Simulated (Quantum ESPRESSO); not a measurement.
# Simulated XPS, UPS and emission spectra of Na3AsBr6

Aim: the valence spectrum of Na3AsBr6 from He I to hard X-rays, and which orbitals make each feature.

Main program and level: Quantum ESPRESSO 7.5; DFT, PBE, plane waves, ultrasoft GBRV pseudopotentials, scalar-relativistic, in the first sound run; inputs show where later runs differ.

Report form: the programs' logs are mostly left out.

### Step 1. Set-up

The structure is cubic, space group Fm-3m (No. 225). Conventional cell: a = 11.015 Å, b = 11.015 Å, c = 11.015 Å, α = 90.00°, β = 90.00°, γ = 90.00°. Nearest to Br lie 1 As at 2.65 Å and 1 Na at 2.86 Å. As has 6 Br at 2.65 Å nearest. Nearest to Na lie 6 Br at 2.86 Å. Nearest to Na lie 12 Br at 3.90 Å. Farther neighbours and most contacts between anions are not listed.

Coordinates:

```cif
data_structure
_symmetry_space_group_name_H-M 'Fm-3m'
_symmetry_Int_Tables_number 225
_cell_length_a 11.0153
_cell_length_b 11.0153
_cell_length_c 11.0153
_cell_angle_alpha 90.000
_cell_angle_beta 90.000
_cell_angle_gamma 90.000
_cell_volume 1336.55
loop_
_atom_site_label
_atom_site_type_symbol
_atom_site_symmetry_multiplicity
_atom_site_Wyckoff_symbol
_atom_site_fract_x
_atom_site_fract_y
_atom_site_fract_z
_atom_site_occupancy
Br1 Br 24 e 0.00000 0.00000 0.75963 1
As1 As 4 a 0.00000 0.00000 0.00000 1
Na1 Na 4 b 0.50000 0.00000 0.00000 1
Na2 Na 8 c 0.25000 0.75000 0.75000 1
```

### Step 2. The base run: self-consistent run

First the self-consistent run; potential, DOS and bands follow from it in later steps.

File scf.in:

```
&control
  calculation = 'scf'
  prefix = 'pes'
  outdir = './tmp'
  pseudo_dir = './pp'
  tprnfor = .true.
  tstress = .true.
/
&system
  ibrav = 0
  nat = 10
  ntyp = 3
  ecutwfc = 40.0
  ecutrho = 200.0
  occupations = 'smearing'
  nbnd = 61
  smearing = 'fd'
  degauss = 0.00147
/
&electrons
  conv_thr = 6e-08
  mixing_beta = 0.5
  electron_maxstep = 120
/
ATOMIC_SPECIES
Br 79.9040 br_pbe_v1.4.uspp.F.UPF
As 74.9216 as_pbe_v1.uspp.F.UPF
Na 22.9898 na_pbe_v1.5.uspp.F.UPF
CELL_PARAMETERS angstrom
 0.000000000 5.507640000 5.507640000
 5.507640000 0.000000000 5.507640000
 5.507640000 5.507640000 0.000000000
ATOMIC_POSITIONS crystal
Br 0.759626000 0.759626000 0.240374000
Br 0.759626000 0.240374000 0.759626000
Br 0.240374000 0.759626000 0.240374000
Br 0.240374000 0.759626000 0.759626000
Br 0.240374000 0.240374000 0.759626000
Br 0.759626000 0.240374000 0.240374000
As 0.000000000 0.000000000 0.000000000
Na 0.500000000 0.500000000 0.500000000
Na 0.250000000 0.250000000 0.250000000
Na 0.750000000 0.750000000 0.750000000
K_POINTS automatic
4 4 4 0 0 0
```

Command:

```bash
$ OMP_NUM_THREADS=1 mpirun -n 4 pw.x -nk 4 -in scf.in > scf.out
```

Run time: 17 s. Hardware: 4 MPI ranks of AMD EPYC 9B45 (Zen 5), shared host.

This step gave:

```yaml
free_energy: -8273.6143 eV
fermi_energy: 2.675 eV
pressure: -0.046 GPa
gap_on_the_k_mesh: 2.479 eV
```

At this level the gap is 2.48 eV on the k-mesh of the self-consistent run, which can miss the band edges.

### Step 3. The base run: levels for the DOS

The levels for the density of states are solved on the fixed potential, without another SCF cycle.

nscf.in, as its differences from scf.in of step 2:

```diff
@@ -1,3 +1,3 @@
 &control
-  calculation = 'scf'
+  calculation = 'nscf'
   prefix = 'pes'
@@ -5,4 +5,3 @@
   pseudo_dir = './pp'
-  tprnfor = .true.
-  tstress = .true.
+  verbosity = 'high'
 /
@@ -23,2 +22,3 @@
   electron_maxstep = 120
+  diago_full_acc = .true.
 /
@@ -44,2 +44,2 @@
 K_POINTS automatic
-4 4 4 0 0 0
+6 6 6 0 0 0
```

Command:

```bash
$ OMP_NUM_THREADS=1 mpirun -n 4 pw.x -nk 4 -in nscf.in > nscf.out
```

Run time: 24 s. Hardware: 4 MPI ranks; 97 s of CPU time.

### Step 4. Projected DOS and spectra

projwfc.x splits the states by atom and shell, which the spectra need, since each shell has its own cross section.

File projwfc.in:

```
&projwfc
  prefix = 'pes'
  outdir = './tmp'
  filpdos = 'pes'
  ngauss = 0
  degauss = 0.00735
  DeltaE = 0.05
  Emin = -27.33
  Emax = 14.67
/
```

Command:

```bash
$ OMP_NUM_THREADS=1 mpirun -n 4 projwfc.x -nk 4 -in projwfc.in > projwfc.out
```

It took 1.9 s on 4 MPI ranks; 7.1 s of CPU time.

This step gave:

```
zero of energy                                 : valence-band maximum
gap from the DOS mesh                          : 2.483 eV
share of occupied states in no projected shell : 0.0037 of the occupied states in the window
```

The DOS has structure finer than the step of the table below, so its rows give means over 1 eV, whole bins alone (the curve runs from -25.6 to 9.91 eV). Peaks (eV: height): total -23.8: 58.8, -22.3: 31.4, -13.3: 27.4, -0.7: 23.6; Br 4p -3.5: 10.1, -1.9: 14.2, -0.7: 23.3, 3.6: 3.63; As 4p -13.3: 1.55, -3.5: 5.42, 3.6: 5.39; Br 4s -14.0: 7.68, -13.3: 25.0; As 4s -14.0: 1.70, -9.5: 5.96, -0.1: 0.886.

* holds the states left over by the projection beside any projected weight of its own. The DOS by E, zero at the valence-band maximum; means over each step; 7 of 8 lines; values in states/eV/cell:

```
E (eV)   total    Br 4p    As 4p    Br 4s    As 4s    Na 3s   Na 3p*
   -25       0        0        0        0        0        0        0
   -24    12.0   7.5e-4   7.2e-5        0        0   5.8e-4        0
   -23  0.0955   8.2e-5        0   2.9e-5        0   6.3e-6        0
   -22    5.94  0.00820   1.1e-4  0.00298   2.1e-5   4.6e-4        0
   -21       0        0        0        0        0        0        0
   -20       0        0        0        0        0        0        0
   -19       0        0        0        0        0        0        0
   -18       0        0        0        0        0        0        0
   -17       0        0        0        0        0        0        0
   -16       0        0        0        0        0        0        0
   -15       0        0        0        0        0        0        0
   -14    2.06   0.0570  0.00312     1.58    0.337   0.0800   3.9e-4
   -13    9.94   0.0133    0.353     9.38  0.00196    0.180  0.00288
   -12       0        0        0        0        0        0        0
   -11       0        0        0        0        0        0        0
   -10   0.666    0.102   5.5e-5    0.126    0.432  0.00437  0.00237
    -9    1.33    0.201   8.2e-5    0.260    0.863  0.00578  0.00464
    -8       0        0        0        0        0        0        0
    -7       0        0        0        0        0        0        0
    -6       0        0        0        0        0        0        0
    -5       0        0        0        0        0        0        0
    -4    3.84     2.45     1.22   0.0827   8.5e-4   0.0668   0.0168
    -3    2.16     1.35    0.735   0.0645   1.7e-4  0.00175   0.0108
    -2    8.16     7.69   0.0242   0.0314  0.00892    0.332   0.0718
    -1    15.9     15.5   0.0573   0.0263   0.0469    0.123    0.123
     0    6.00     5.64   0.0123  0.00387    0.287   0.0234   0.0302
     1       0        0        0        0        0        0        0
     2  0.0262  0.00466   0.0140  0.00204   1.0e-5  0.00455   8.9e-4
     3    3.52     1.04     1.82    0.165  0.00266    0.320    0.172
     4    4.58     1.11     1.42    0.136  0.00145     1.67    0.243
     5    1.90    0.205   0.0106   0.0347   6.2e-5     1.53    0.121
     6    2.43   0.0539  0.00943   0.0212   7.9e-4    0.314     2.03
     7    7.89   0.0593   0.0228  0.00763   3.6e-4    0.180     7.62
     8    7.80    0.207   0.0761   0.0482  0.00581    0.767     6.69
     9    9.27    0.117   0.0643   0.0111  0.00275    0.222     8.85
```

This run's widths, added to any smearing of the DOS itself: Gaussian 0.6 eV, Lorentzian 0.05 eV plus 0.08 an eV of depth. The intensity by binding energy, zero at the valence-band maximum; values in % of the maximum within 13 eV:

```
binding energy (eV)  21.2 eV  40.8 eV  1253.6 eV  1486.7 eV  9251.7 eV
                 -1     1.14     1.38       1.29       1.29       1.22
                  0     36.8     37.7       38.7       38.8       34.5
                  1     93.2     93.2       93.1       93.1       75.3
                  2     49.7     50.2       50.0       50.0       40.7
                  3     11.2     12.0       12.6       12.6       10.9
                  4     14.7     15.7       16.6       16.6       14.3
                  5     1.23     1.73       1.72       1.73       1.94
                  6    0.486     1.04       1.04       1.05       1.58
                  7    0.302    0.971       1.08       1.10       2.00
                  8    0.290     1.23       1.71       1.77       3.58
                  9    0.877     3.28       6.35       6.64       14.2
                 10    0.734     3.16       6.21       6.49       14.0
                 11    0.177     2.02       4.26       4.46       10.2
                 12        -     3.59       10.7       11.3       26.8
                 13        -     10.8       40.3       42.6        102
                 14        -     7.57       24.7       26.1       62.1
                 15        -     3.57       7.12       7.45       17.3
                 16        -     3.05       3.00       3.07       6.57
                 17        -     3.58       1.92       1.89       3.49
                 18        -     4.82       1.64       1.54       2.20
                 19        -     7.25       1.81       1.61       1.57
                 20        -     12.5       2.57       2.18       1.27
                 21        -     26.8       4.93       4.07       1.28
                 22        -     62.9       11.1       9.04       1.77
                 23        -     87.0       15.2       12.4       2.07
                 24        -     91.0       15.8       12.9       2.03
                 25        -     40.4       7.10       5.79       1.07
```

Maxima picked by a test of local sharpness, so broad peaks and shoulders can be missing; peaks within 0.45 eV of a curve's cut are left out. Valence peaks, by row:

```
photon energy (eV)  binding energy (eV)  height (% of the maximum within 13 eV)  main shell  its share (%)
              21.2                3.562                                   27.01       Br 4p          83.41
              21.2               0.7617                                     100       Br 4p          99.79
              40.8                23.61                                   98.66       Na 2p          99.93
              40.8                13.26                                   11.61       Br 4s          79.74
              40.8                9.462                                   4.697       As 4s          43.11
              40.8                3.562                                   28.52       Br 4p          78.41
              40.8               0.7617                                     100       Br 4p          99.05
              1254                23.61                                   17.17       Na 2p          98.85
              1254                13.21                                   43.36       Br 4s          96.21
              1254                9.462                                   9.544       As 4s          51.97
              1254                3.562                                   30.47       Br 4p          73.24
              1254               0.7617                                     100       Br 4p          98.86
              1487                23.61                                   13.95       Na 2p          98.52
              1487                13.21                                   45.81       Br 4s          96.46
              1487                9.462                                   9.981       As 4s          52.43
              1487                3.562                                   30.45       Br 4p          73.27
              1487               0.7617                                     100       Br 4p          98.83
              9252                13.21                                     110       Br 4s          98.21
              9252                9.462                                   21.41       As 4s          56.78
              9252                3.562                                   26.09       Br 4p          68.19
              9252               0.7617                                   80.97       Br 4p          97.33
```

The intensity has structure finer than the step of the table below, so its rows give means over 2 eV, whole bins alone (the curve runs from -25.6 to 1.41 eV). Peaks (eV: height): Br K-beta valence -1.0: 100.0; Br L3-N1 -13.3: 99.8; As K-beta valence -3.6: 99.9; As L3-N1 -9.5: 99.8, -0.2: 38.7.

Shapes are the site's partial DOS without matrix elements, which overweights lines from ligand s bands. The intensity by emission energy less the core level's binding energy, zero at the valence-band maximum; means over each step; values in % of the unpolarised maximum:

```
emission energy less the core level's binding energy (eV)  Br K-beta valence  Br L3-N1  As K-beta valence  As L3-N1
                                                      -24              0.466      1.11              0.680     0.599
                                                      -22              0.567      1.68              0.918     0.854
                                                      -20              0.691      2.80               1.33      1.33
                                                      -18              0.879      5.68               2.23      2.49
                                                      -16               1.19      16.9               4.81      7.12
                                                      -14               1.70      71.3               12.4      20.9
                                                      -12               2.41      51.4               11.0      17.1
                                                      -10               3.92      14.3               6.55      68.3
                                                       -8               5.96      6.00               8.80      33.4
                                                       -6               12.1      2.84               23.6      7.00
                                                       -4               33.7      2.99               80.5      3.72
                                                       -2               79.0      2.09               46.2      7.67
                                                        0               72.5      1.09               14.4      24.2
```

Sums over each group's atoms; left-over states aren't shared out by site. Site centres, by row:

```
group  element  shell  occupied states  centre of occupied part (eV)  centre up to the window's top (eV)
  Br1       Br     4p               33                        -1.459                              -1.003
  Br1       Br     4s            11.56                        -12.98                              -12.37
  As7       As     4p            2.403                        -4.911                              0.1389
  As7       As     4s            1.978                        -8.646                              -8.532
  Na8       Na     3s           0.3649                        -7.544                               4.296
  Na8       Na     2p            5.992                         -22.3                               -22.3
  Na9       Na     2p            11.99                        -23.76                              -23.76
  Na9       Na     3s           0.4528                        -4.268                               3.505
```

Broadened DOS, unweighted empty DOS against E, zero at the valence-band maximum; read off at these points:

E (eV), broadened DOS, unweighted empty DOS (states/eV/cell) and a bar:
```
    1.500       0.00 
    1.750       0.00 
    2.000       0.03 
    2.250       0.22 #
    2.500       0.88 ###
    2.750       2.05 #######
    3.000       3.48 ############
    3.250       5.19 #################
    3.500       6.47 #####################
    3.563       6.54 ######################
    3.750       5.60 ###################
    4.000       3.73 ############
    4.250       3.39 ###########
    4.500       3.83 #############
    4.750       3.18 ###########
    5.000       1.54 #####
    5.250       0.50 ##
    5.500       0.55 ##
    5.750       1.25 ####
    6.000       2.46 ########
    6.250       3.85 #############
    6.500       5.31 ##################
    6.750       7.05 #######################
    7.000       8.06 ###########################
    7.250       8.33 ############################
    7.500       8.43 ############################
    7.750       8.20 ###########################
    8.000       7.90 ##########################
    8.250       7.83 ##########################
    8.500       8.35 ############################
    8.750       8.95 ##############################
    9.000       9.00 ##############################
    9.250       9.03 ##############################
```

Recipe: projected DOS times atomic cross section and asymmetry factor (linear light, 54.7° from the polarisation), occupied states only, a Lorentzian width of 0.05 eV growing by 0.08 eV per eV of binding energy, and a resolution of 0.6 eV. Curves are cut 10 eV under the photon energy, above any shell that the free atom's threshold puts out of reach, or at the lower edge of the window: 11.2 eV at 21.2 eV, 25.6 eV at 40.8 eV, 25.6 eV at 1253.6 eV, 25.6 eV at 1486.7 eV and 25.6 eV at 9251.7 eV. A star in tables and legends marks shells that hold the states left over by the projection (0.4 % of the filled ones), a stand-in for orbitals that the files don't project on. Matrix elements of the solid and inelastic losses aren't modelled, nor non-dipole terms, which matter above 3 keV.

How the area divides among the shells (%):

```
shell  21.2 eV  40.8 eV  1253.6 eV  1486.7 eV  9251.7 eV
Na 2p      0.0     61.1       16.8       13.8        1.5
Br 4p     97.5     33.2       52.8       53.7       35.8
Br 4s      0.0      3.5       24.8       26.7       54.8
As 4p      2.4      1.2        2.3        2.3        1.4
As 4s      0.0      0.8        3.1        3.3        6.5
```

Cross sections used, in Mb an electron:

```
shell  21.2 eV  40.8 eV  1253.6 eV  1486.7 eV  9251.7 eV
Na 2p        -     0.74     7.8e-4     4.4e-4     5.2e-7
Br 4p      3.2     0.20     0.0013     8.7e-4     6.5e-6
Br 4s        -    0.062     0.0017     0.0013     2.9e-5
As 4p      1.3     0.10     7.6e-4     5.2e-4     3.5e-6
As 4s   0.0061    0.082     0.0012     9.1e-4     2.0e-5
```

### Step 5. The base run: bands

The bands are solved at chosen points on the fixed potential.

bands.in, as its differences from nscf.in of step 3:

```diff
@@ -1,3 +1,3 @@
 &control
-  calculation = 'nscf'
+  calculation = 'bands'
   prefix = 'pes'
@@ -43,3 +43,12 @@
 Na 0.750000000 0.750000000 0.750000000
-K_POINTS automatic
-6 6 6 0 0 0
+K_POINTS crystal
+92
+ 0.00000000 0.00000000 0.00000000 1
+ 0.03333333 0.00000000 0.03333333 1
+ 0.06666667 0.00000000 0.06666667 1
+ 0.10000000 0.00000000 0.10000000 1
+ 0.13333333 0.00000000 0.13333333 1
+ 0.16666667 0.00000000 0.16666667 1
+ ! [... 84 more points ...]
+ 0.50000000 0.01666667 0.51666667 1
+ 0.50000000 0.00000000 0.50000000 1
```

Command:

```bash
$ OMP_NUM_THREADS=1 mpirun -n 4 pw.x -nk 4 -in bands.in > bands.out
```

Run time: 2.3 min. Hardware: 4 MPI ranks.

This step gave:

| Property | Result |
| --- | --- |
| gap on the path | 2.479 eV |
| least direct gap on the path | 2.697 eV |
| valence top on path | 1.00e-4 eV |

Electronic bands along the path, in eV, zero at the valence-band maximum; v1 is the highest filled band, c1 the lowest empty one:

```
          point     v4     v3     v2     v1    c1    c2    c3    c4
              Γ  -0.72  -0.11  -0.11  -0.11  3.08  3.10  3.10  3.10
0.47 of the way  -0.39  -0.39  -0.39  -0.11  3.25  3.25  3.28  3.62
              X  -0.72  -0.72  -0.12  -0.02  3.42  3.42  3.58  4.79
0.47 of the way  -0.77  -0.71  -0.15  -0.01  3.35  3.47  3.58  4.79
              U  -0.66  -0.61  -0.25  -0.02  3.17  3.55  3.62  4.77
      jump to K  -0.66  -0.61  -0.25  -0.02  3.17  3.55  3.62  4.77
0.53 of the way  -0.39  -0.33  -0.33  -0.22  2.91  3.28  3.59  3.67
              Γ  -0.72  -0.11  -0.11  -0.11  3.08  3.10  3.10  3.10
0.53 of the way  -0.47  -0.28  -0.28  -0.22  2.76  3.47  3.47  3.60
              L  -0.42  -0.42  -0.38  -0.22  2.48  3.76  3.76  4.30
0.53 of the way  -0.67  -0.40  -0.39  -0.08  2.88  3.62  3.70  4.55
              W  -0.86  -0.40  -0.40   0.00  3.33  3.52  3.52  4.83
0.47 of the way  -0.77  -0.65  -0.21  -0.01  3.37  3.45  3.56  4.80
              X  -0.72  -0.72  -0.12  -0.02  3.42  3.42  3.58  4.79
```

At this level the gap is 2.48 eV on the path.

On this path the gap is indirect, 2.48 eV, with the valence top at W and the conduction bottom at L. The least direct gap is 2.70 eV.

### Step 6. With spin–orbit coupling: self-consistent run

This step: DFT, PBE, plane waves, norm-conserving PseudoDojo pseudopotentials, with spin-orbit coupling (Quantum ESPRESSO 7.5).

Spin–orbit coupling splits and shifts levels of heavy atoms, so the bands are solved again with spinors.

Changes to scf.in since step 2:

```diff
@@ -12,8 +12,10 @@
   ntyp = 3
-  ecutwfc = 40.0
-  ecutrho = 200.0
+  ecutwfc = 88.0
+  ecutrho = 352.0
   occupations = 'smearing'
-  nbnd = 61
+  nbnd = 132
   smearing = 'fd'
   degauss = 0.00147
+  noncolin = .true.
+  lspinorb = .true.
 /
@@ -25,5 +27,5 @@
 ATOMIC_SPECIES
-Br 79.9040 br_pbe_v1.4.uspp.F.UPF
-As 74.9216 as_pbe_v1.uspp.F.UPF
-Na 22.9898 na_pbe_v1.5.uspp.F.UPF
+Br 79.9040 Br.upf
+As 74.9216 As.upf
+Na 22.9898 Na.upf
 CELL_PARAMETERS angstrom
```

Command:

```bash
$ OMP_NUM_THREADS=1 mpirun -n 4 pw.x -nk 4 -in scf.in > scf.out
```

The job ended after 3.5 min (4 MPI ranks; 14 min of CPU time).

Numbers from this step:

```yaml
free_energy: -9195.8709 eV
fermi_energy: 2.942 eV
pressure: -0.05600 GPa
gap_on_the_k_mesh: 2.414 eV
```

The run ends at a pressure of -0.06 GPa, with forces up to 0.0052 eV/Å.

(Continued in part 2 of 2.)

[Logs are printed without paths, hosts, clocks, repeated set-up lines and the standing remarks that a program may print on its own settings, such as how far it seeks lower states.]

[Hosts, paths, dates, database ids (printed as entryN), source tags and the programs' standing remarks are cut or masked in the printed files.]

[Maps of the electrostatic potential energy from the unnamed code leave out the sawtooth potential of an applied field or a dipole correction, so their vacuum need not be flat; work functions include it.]

[Peak lists hold at most the 14 tallest peaks of each spectrum; further lines can be left out.]
